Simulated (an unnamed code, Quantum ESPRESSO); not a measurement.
# Charging Fe(110), 5 layers, part 2 of 7

Aim: potential against charge for Fe(110), 5 layers facing a metal electrode, and the capacitance that follows.

Quantum ESPRESSO 7.5; plane-wave DFT, LDA, GBRV ultrasoft pseudopotentials; geometry by the unnamed code with PAW datasets.

So far. Step 2 (Relaxation with the unnamed code): The relaxation lowers the energy by 2 meV an atom. Held were the atoms numbered 1, 2 and 3; the forces quoted are those on the free ones.

### 3. Self-consistent run: charge -0.0175 e

ESM with bc3 puts vacuum below and a metal electrode at the cell's upper end, z = c/2, which holds the counter charge and sets the zero of potential. tot_charge counts missing electrons, so a negative value adds electrons. The energies and forces that the log prints for charged cells are not used here.

Level of this step: plane-wave DFT, LDA, GBRV ultrasoft pseudopotentials (Quantum ESPRESSO 7.5).

Input file q0.in:

```
&control
  prefix = 'q0'
  outdir = './out'
  pseudo_dir = './pseudo'
  calculation = 'scf'
  tprnfor = .true.
/
&system
  ibrav = 0
  nat = 5
  ntyp = 1
  ecutwfc = 40
  ecutrho = 200
  occupations = 'smearing'
  smearing = 'mv'
  degauss = 0.02
  assume_isolated = 'esm'
  esm_bc = 'bc3'
  tot_charge = -0.0175
  nspin = 2
  starting_magnetization(1) = 0.42
/
&electrons
  conv_thr = 1e-08
  mixing_beta = 0.4
  electron_maxstep = 120
  mixing_mode = 'local-TF'
/
ATOMIC_SPECIES
  Fe  55.8450  fe_lda_v1.5.uspp.F.UPF
CELL_PARAMETERS angstrom
  2.02939646200000 -1.43500000000000 0.00000000000000
  2.02939646200000 1.43500000000000 0.00000000000000
  0.00000000000000 0.00000000000000 23.11758584800000
ATOMIC_POSITIONS crystal
  Fe  0.000000000000 0.000000000000 -0.108563191484
  Fe  0.500000000000 0.500000000000 -0.020777361384
  Fe  0.000000000000 0.000000000000 0.067008468616
  Fe  0.500000000000 0.500000000000 0.153099458270
  Fe  0.000000000000 0.000000000000 0.238334527459
K_POINTS automatic
  12 12 1 0 0 0
```

Started as:

```sh
OMP_NUM_THREADS=1 mpirun -n 8 pw.x -nk 8 -in q0.in > q0.out
```

The program printed:

```text
Program PWSCF v.7.5 starts
[citation notice left out]

     Parallel version (MPI & OpenMP), running on       8 processor cores
     Number of MPI processes:                 8
     Threads/MPI process:                     1

     MPI processes distributed on     1 nodes
[...]
Current dimensions of program PWSCF are:
     Max number of different atomic species (ntypx) = 10
     Max number of k-points (npk) =  40000
     Max angular momentum in pseudopotentials (lmaxx) =  4
     Message from routine setup:
     using ibrav=0 with symmetry is DISCOURAGED, use correct ibrav instead

     K-points division:     npool     =       8
     Subspace diagonalization in iterative solution of the eigenvalue problem:
     a serial algorithm will be used

     G-vector sticks info
     --------------------
     sticks:   dense  smooth     PW     G-vecs:    dense   smooth      PW
     Sum         333     265     91                43533    31095    6241

     Using Slab Decomposition

     bravais-lattice index     =            0
     lattice parameter (alat)  =       4.6969  a.u.
     unit-cell volume          =     908.6317 (a.u.)^3
     number of atoms/cell      =            5
     number of atomic types    =            1
     number of electrons       =        80.02
     number of Kohn-Sham states=           48
     kinetic-energy cutoff     =      40.0000  Ry
     charge density cutoff     =     200.0000  Ry
     scf convergence threshold =      1.0E-08
     mixing beta               =       0.4000
     number of iterations used =            8  local-TF  mixing
     Exchange-correlation=  SLA  PZ   NOGX NOGC
                           (   1   1   0   0   0   0   0)

     Effective Screening Medium Method
     =================================
     Boundary Conditions: Vacuum-Slab-Metal
     total charge in unit cell        =  -0.0175
     grid points for fit at edges     =        4

     celldm(1)=   4.696901  celldm(2)=   0.000000  celldm(3)=   0.000000
     celldm(4)=   0.000000  celldm(5)=   0.000000  celldm(6)=   0.000000

     crystal axes: (cart. coord. in units of alat)
               a(1) = (   0.816497  -0.577350   0.000000 )
               a(2) = (   0.816497   0.577350   0.000000 )
               a(3) = (   0.000000   0.000000   9.301007 )

     reciprocal axes: (cart. coord. in units 2 pi/alat)
               b(1) = (  0.612372 -0.866025  0.000000 )
               b(2) = (  0.612372  0.866025 -0.000000 )
               b(3) = ( -0.000000  0.000000  0.107515 )

     PseudoPot. # 1 for Fe read from file:
     ./pseudo/fe_lda_v1.5.uspp.F.UPF
     Pseudo is Ultrasoft + core correction, Zval = 16.0
     Generated by new atomic code, or converted to UPF format
     Using radial grid of  861 points,  6 beta functions with:
                l(1) =   0
                l(2) =   0
                l(3) =   1
                l(4) =   1
                l(5) =   2
                l(6) =   2
     Q(r) pseudized with  8 coefficients,  rinner =    1.000   1.000   1.000
                                                       1.000   1.000

     atomic species   valence    mass     pseudopotential
     Fe               16.00    55.84500     Fe( 1.00)

     Starting magnetic structure
     atomic species   magnetization
     Fe              0.420

      4 Sym. Ops. (no inversion) found

   Cartesian axes

     site n.     atom                  positions (alat units)
         1        Fe     tau(   1) = (   0.0000000   0.0000000  -1.0097470  )
         2        Fe     tau(   2) = (   0.8164966   0.0000000  -0.1932504  )
         3        Fe     tau(   3) = (   0.0000000   0.0000000   0.6232462  )
         4        Fe     tau(   4) = (   0.8164966   0.0000000   1.4239791  )
         5        Fe     tau(   5) = (   0.0000000   0.0000000   2.2167510  )

     number of k points=    43  Marzari-Vanderbilt smearing, width (Ry)=  0.0200
                       cart. coord. in units 2pi/alat
        k(    1) = (   0.0000000   0.0000000   0.0000000), wk =   0.0069444
        k(    2) = (   0.0510310   0.0721688   0.0000000), wk =   0.0277778
        k(    3) = (   0.1020621   0.1443376   0.0000000), wk =   0.0277778
        k(    4) = (   0.1530931   0.2165064   0.0000000), wk =   0.0277778
        k(    5) = (   0.2041241   0.2886751   0.0000000), wk =   0.0277778
        k(    6) = (   0.2551552   0.3608439   0.0000000), wk =   0.0277778
        k(    7) = (  -0.3061862  -0.4330127   0.0000000), wk =   0.0138889
        k(    8) = (   0.1020621  -0.0000000   0.0000000), wk =   0.0138889
        k(    9) = (   0.1530931   0.0721688   0.0000000), wk =   0.0277778
        k(   10) = (   0.2041241   0.1443376   0.0000000), wk =   0.0277778
[...]
k(   43) = (  -0.6123724   0.0000000   0.0000000), wk =   0.0069444

     Dense  grid:    43533 G-vectors     FFT dimensions: (  24,  24, 200)

     Smooth grid:    31095 G-vectors     FFT dimensions: (  20,  20, 180)

     Check: negative core charge=   -0.000040
     Generating pointlists ...
     new r_m :   0.4045 (alat units)  1.9001 (a.u.) for type    1

     Initial potential from superposition of free atoms

     starting charge      75.0000, renormalised to      80.0175

     negative rho (up, down):  2.485E-04 1.015E-04
     Starting wfcs are   65 randomized atomic wfcs

     Self-consistent Calculation

     iteration #  1     ecut=    40.00 Ry     beta= 0.40
     Davidson diagonalization with overlap
     ethr =  1.00E-02,  avg # of iterations =  4.8

     negative rho (up, down):  9.715E-03 9.290E-03

     total energy              =   -1250.20478511 Ry
     estimated scf accuracy    <      22.47062996 Ry

     total magnetization       =    14.82 Bohr mag/cell
     absolute magnetization    =    15.26 Bohr mag/cell

     iteration #  2     ecut=    40.00 Ry     beta= 0.40
[...]
negative rho (up, down):  2.066E-02 2.008E-02

[...]
total energy              =   -1249.82563981 Ry
     estimated scf accuracy    <       4.76452510 Ry

     total magnetization       =    14.08 Bohr mag/cell
     absolute magnetization    =    14.58 Bohr mag/cell

     iteration #  3     ecut=    40.00 Ry     beta= 0.40
[...]
negative rho (up, down):  4.316E-04 6.202E-04

[...]
total energy              =   -1251.34925487 Ry
     estimated scf accuracy    <       0.00000004 Ry

     total magnetization       =    12.06 Bohr mag/cell
     absolute magnetization    =    12.40 Bohr mag/cell

     iteration # 41     ecut=    40.00 Ry     beta= 0.40
[...]
c_bands:  5 eigenvalues not converged
[...]
negative rho (up, down):  4.320E-04 6.206E-04

[...]
total energy              =   -1251.34925414 Ry
     estimated scf accuracy    <       0.00000004 Ry

     total magnetization       =    12.06 Bohr mag/cell
     absolute magnetization    =    12.40 Bohr mag/cell

     iteration # 42     ecut=    40.00 Ry     beta= 0.40
[...]
c_bands:  1 eigenvalues not converged
[...]
negative rho (up, down):  4.322E-04 6.208E-04

[...]
total energy              =   -1251.34926202 Ry
     estimated scf accuracy    <       0.00000002 Ry

     total magnetization       =    12.06 Bohr mag/cell
     absolute magnetization    =    12.40 Bohr mag/cell

     iteration # 43     ecut=    40.00 Ry     beta= 0.40
[...]
c_bands:  1 eigenvalues not converged
[...]
negative rho (up, down):  4.317E-04 6.204E-04

[...]
total energy              =   -1251.34925838 Ry
     estimated scf accuracy    <       0.00000001 Ry

     total magnetization       =    12.06 Bohr mag/cell
     absolute magnetization    =    12.40 Bohr mag/cell

     iteration # 44     ecut=    40.00 Ry     beta= 0.40
[...]
c_bands:  1 eigenvalues not converged
[...]
negative rho (up, down):  4.303E-04 6.190E-04

[...]
total energy              =   -1251.34926434 Ry
     estimated scf accuracy    <       0.00000002 Ry

     total magnetization       =    12.06 Bohr mag/cell
     absolute magnetization    =    12.40 Bohr mag/cell

     iteration # 45     ecut=    40.00 Ry     beta= 0.40
[...]
c_bands:  1 eigenvalues not converged
[...]
negative rho (up, down):  4.301E-04 6.187E-04

[...]
total energy              =   -1251.34925873 Ry
     estimated scf accuracy    <       0.00000002 Ry

     total magnetization       =    12.06 Bohr mag/cell
     absolute magnetization    =    12.40 Bohr mag/cell

     iteration # 46     ecut=    40.00 Ry     beta= 0.40
[...]
c_bands:  1 eigenvalues not converged
[...]
negative rho (up, down):  4.309E-04 6.194E-04

     Magnetic moment per site  (integrated on atomic sphere of radius R)
     atom   1 (R=0.405)  charge= 14.2598  magn=  2.5904
     atom   2 (R=0.405)  charge= 14.3221  magn=  2.3542
     atom   3 (R=0.405)  charge= 14.3308  magn=  2.2336
     atom   4 (R=0.405)  charge= 14.3496  magn=  2.2868
     atom   5 (R=0.405)  charge= 14.2758  magn=  2.5462

[...]
End of self-consistent calculation

 ------ SPIN UP ------------

          k = 0.0000 0.0000 0.0000 (  3893 PWs)   bands (ev):

   -90.1397 -90.1216 -90.0566 -90.0358 -89.9912 -56.7126 -56.6969 -56.5461
   -56.4218 -56.4200 -56.4118 -56.3568 -56.3255 -56.3127 -56.2976 -56.2976
   -56.2939 -56.2839 -56.2676 -56.2471 -10.9251 -10.0604  -8.8005  -7.8679
    -7.6255  -6.0800  -5.9031  -5.6154  -5.3467  -5.2343  -5.1700  -5.1162
    -5.0654  -4.9884  -4.6552  -4.5775  -3.9445  -3.9404  -3.9202  -3.8261
    -3.8001  -3.7831  -3.7633  -3.7566  -3.6997  -3.6565  -3.5797  -3.2141

          k = 0.0510 0.0722 0.0000 (  3897 PWs)   bands (ev):

   -90.1372 -90.1189 -90.0540 -90.0336 -89.9897 -56.7078 -56.6935 -56.5479
   -56.4413 -56.4203 -56.4129 -56.3596 -56.3432 -56.3221 -56.3075 -56.3064
   -56.2941 -56.2885 -56.2756 -56.2552 -10.7189  -9.8637  -8.6147  -7.6976
    -7.4809  -6.0567  -5.8851  -5.6007  -5.3435  -5.3332  -5.2518  -5.1474
    -5.0189  -5.0050  -4.8075  -4.5126  -4.0619  -4.0058  -3.9712  -3.9642
    -3.9088  -3.8174  -3.7719  -3.7467  -3.6912  -3.6665  -3.4868  -3.4662

          k = 0.1021 0.1443 0.0000 (  3887 PWs)   bands (ev):

   -90.1302 -90.1115 -90.0467 -90.0274 -89.9857 -56.6957 -56.6840 -56.5552
   -56.4791 -56.4403 -56.4295 -56.3859 -56.3814 -56.3401 -56.3268 -56.3252
   -56.3172 -56.2986 -56.2839 -56.2619 -10.1245  -9.3096  -8.1173  -7.2510
    -7.0928  -6.0232  -5.8739  -5.5955  -5.5267  -5.4489  -5.3266  -5.2825
    -5.2762  -4.9518  -4.8476  -4.5638  -4.3501  -4.0852  -4.0016  -3.9768
    -3.9471  -3.8300  -3.8058  -3.7641  -3.6277  -3.6073  -3.4270  -3.3332

          k = 0.1531 0.2165 0.0000 (  3883 PWs)   bands (ev):

   -90.1206 -90.1014 -90.0367 -90.0186 -89.9806 -56.6830 -56.6715 -56.5730
   -56.5334 -56.4861 -56.4703 -56.4380 -56.4228 -56.3611 -56.3484 -56.3397
   -56.3275 -56.3153 -56.2828 -56.2629  -9.2278  -8.5380  -7.5610  -6.8199
    -6.6348  -6.0285  -5.9228  -5.7646  -5.6378  -5.4738  -5.4239  -5.3536
    -5.3091  -5.1485  -5.1135  -4.1540  -4.1232  -3.9940  -3.9825  -3.9294
    -3.8517  -3.7965  -3.7419  -3.6779  -3.5743  -3.5303  -3.3901  -3.2267

          k = 0.2041 0.2887 0.0000 (  3894 PWs)   bands (ev):

   -90.1111 -90.0912 -90.0269 -90.0092 -89.9760 -56.6765 -56.6672 -56.6016
   -56.5923 -56.5390 -56.5190 -56.4976 -56.4397 -56.3841 -56.3617 -56.3499
   -56.3304 -56.3200 -56.2840 -56.2619  -8.2308  -7.8615  -7.3264  -6.8094
    -6.4862  -5.9970  -5.9441  -5.8851  -5.8186  -5.6490  -5.5885  -5.2277
    -5.1094  -4.6573  -4.5487  -4.0221  -3.9150  -3.8303  -3.7945  -3.7650
    -3.6664  -3.6263  -3.5460  -3.5010  -3.4194  -3.3708  -3.3428  -2.8636

          k = 0.2552 0.3608 0.0000 (  3871 PWs)   bands (ev):

   -90.1040 -90.0837 -90.0197 -90.0017 -89.9731 -56.6822 -56.6742 -56.6387
   -56.6305 -56.5656 -56.5622 -56.5301 -56.4369 -56.3977 -56.3825 -56.3513
   -56.3299 -56.3214 -56.2858 -56.2608  -7.5766  -7.5213  -7.2781  -6.9356
    -6.5961  -6.0570  -6.0321  -5.9668  -5.9393  -5.8712  -5.4390  -5.0006
    -4.6904  -4.0720  -3.9588  -3.8741  -3.8408  -3.7657  -3.7602  -3.7104
    -3.4810  -3.4667  -3.3606  -3.1801  -3.0748  -2.7525  -2.5969  -2.2497

[...]
the Fermi energy is    -2.7730 ev

!    total energy              =   -1251.34926107 Ry
     estimated scf accuracy    <          2.1E-09 Ry
     smearing contrib. (-TS)   =       0.00520467 Ry
     internal energy E=F+TS    =   -1251.35446573 Ry

     The total energy is F=E-TS. E is the sum of the following terms:
     one-electron contribution = -123211.82738320 Ry
     hartree contribution      =   61592.60427636 Ry
     xc contribution           =    -143.94130202 Ry
     ewald contribution        =   60511.80994312 Ry

     total magnetization       =    12.06 Bohr mag/cell
     absolute magnetization    =    12.40 Bohr mag/cell

     convergence has been achieved in  46 iterations

     negative rho (up, down):  4.309E-04 6.194E-04

     Forces acting on atoms (cartesian axes, Ry/au):

     atom    1 type  1   force =     0.00000000    0.00000000    0.03421162
     atom    2 type  1   force =     0.00000000    0.00000000   -0.00147167
     atom    3 type  1   force =     0.00000000    0.00000000   -0.00653106
     atom    4 type  1   force =     0.00000000    0.00000000   -0.00028940
     atom    5 type  1   force =     0.00000000    0.00000000   -0.02575456

     Total force =     0.043343     Total SCF correction =     0.000430

[...]
=------------------------------------------------------------------------------=
   JOB DONE.
=------------------------------------------------------------------------------=
[...]
```

Numbers from this step:

```
Fermi energy                                                   : -2.773 eV
magnetization                                                  : 12.06 μB
absolute magnetization                                         : 12.4 μB
site moments                                                   : 2.590, 2.354, 2.234, 2.287, 2.546 μB
vacuum line at the lower end of the cell, over the Fermi level : 5.066 eV
slope of the potential above                                   : -0.5425 eV/Å
vacuum line at the upper end of the cell, over the Fermi level : 2.773 eV
```

Electrostatic potential energy of an electron; zero at the Fermi level. Potential energy, planar mean against z:

```tsv
z (Å)	potential energy, planar mean (eV)
-11.5	5.07
-11.0	5.07
-10.5	5.07
-10.0	5.07
-9.5	5.07
-9.0	5.07
-8.5	5.07
-8.0	5.07
-7.5	5.07
-7.0	5.07
-6.5	5.06
-6.0	5.06
-5.5	5.04
-5.0	4.97
-4.5	4.73
-4.0	3.87
-3.5	1.00
-3.0	-10.2
-2.5	-23.9
-2.0	-9.29
-1.5	-0.421
-1.0	-8.76
-0.5	-23.8
0.0	-10.2
0.5	-0.457
1.0	-7.78
1.5	-23.9
2.0	-11.3
2.5	-0.829
3.0	-7.90
3.5	-23.8
4.0	-11.2
4.5	-0.984
5.0	-9.19
5.5	-23.9
6.0	-10.00
6.5	1.06
7.0	3.83
7.5	4.54
8.0	4.57
8.5	4.39
9.0	4.15
9.5	3.89
10.0	3.62
10.5	3.35
11.0	3.08
```

The run needed 46 iterations to bring the estimated error under 1e-08 Ry. The cell keeps a moment of 12.1 μB.

Inside the slab this potential holds the local part of the pseudopotentials, which can be repulsive at the nuclei; only its value in the vacuum has a meaning of its own.

Gauss's law asks for a slope of 180.95 q/A = -0.544 eV/Å in the gap; the run gives -0.543.

(Part 2 of 7 ends here.)

[Logs are printed without paths, hosts, clocks, repeated set-up lines and the standing remarks that a program may print on its own settings, such as how far it seeks lower states.]

[Hosts, paths, dates, database ids (printed as entryN), source tags and the programs' standing remarks are cut or masked in the printed files.]

[Maps of the electrostatic potential energy from the unnamed code leave out the sawtooth potential of an applied field or a dipole correction, so their vacuum need not be flat; planar profiles and work functions include it.]
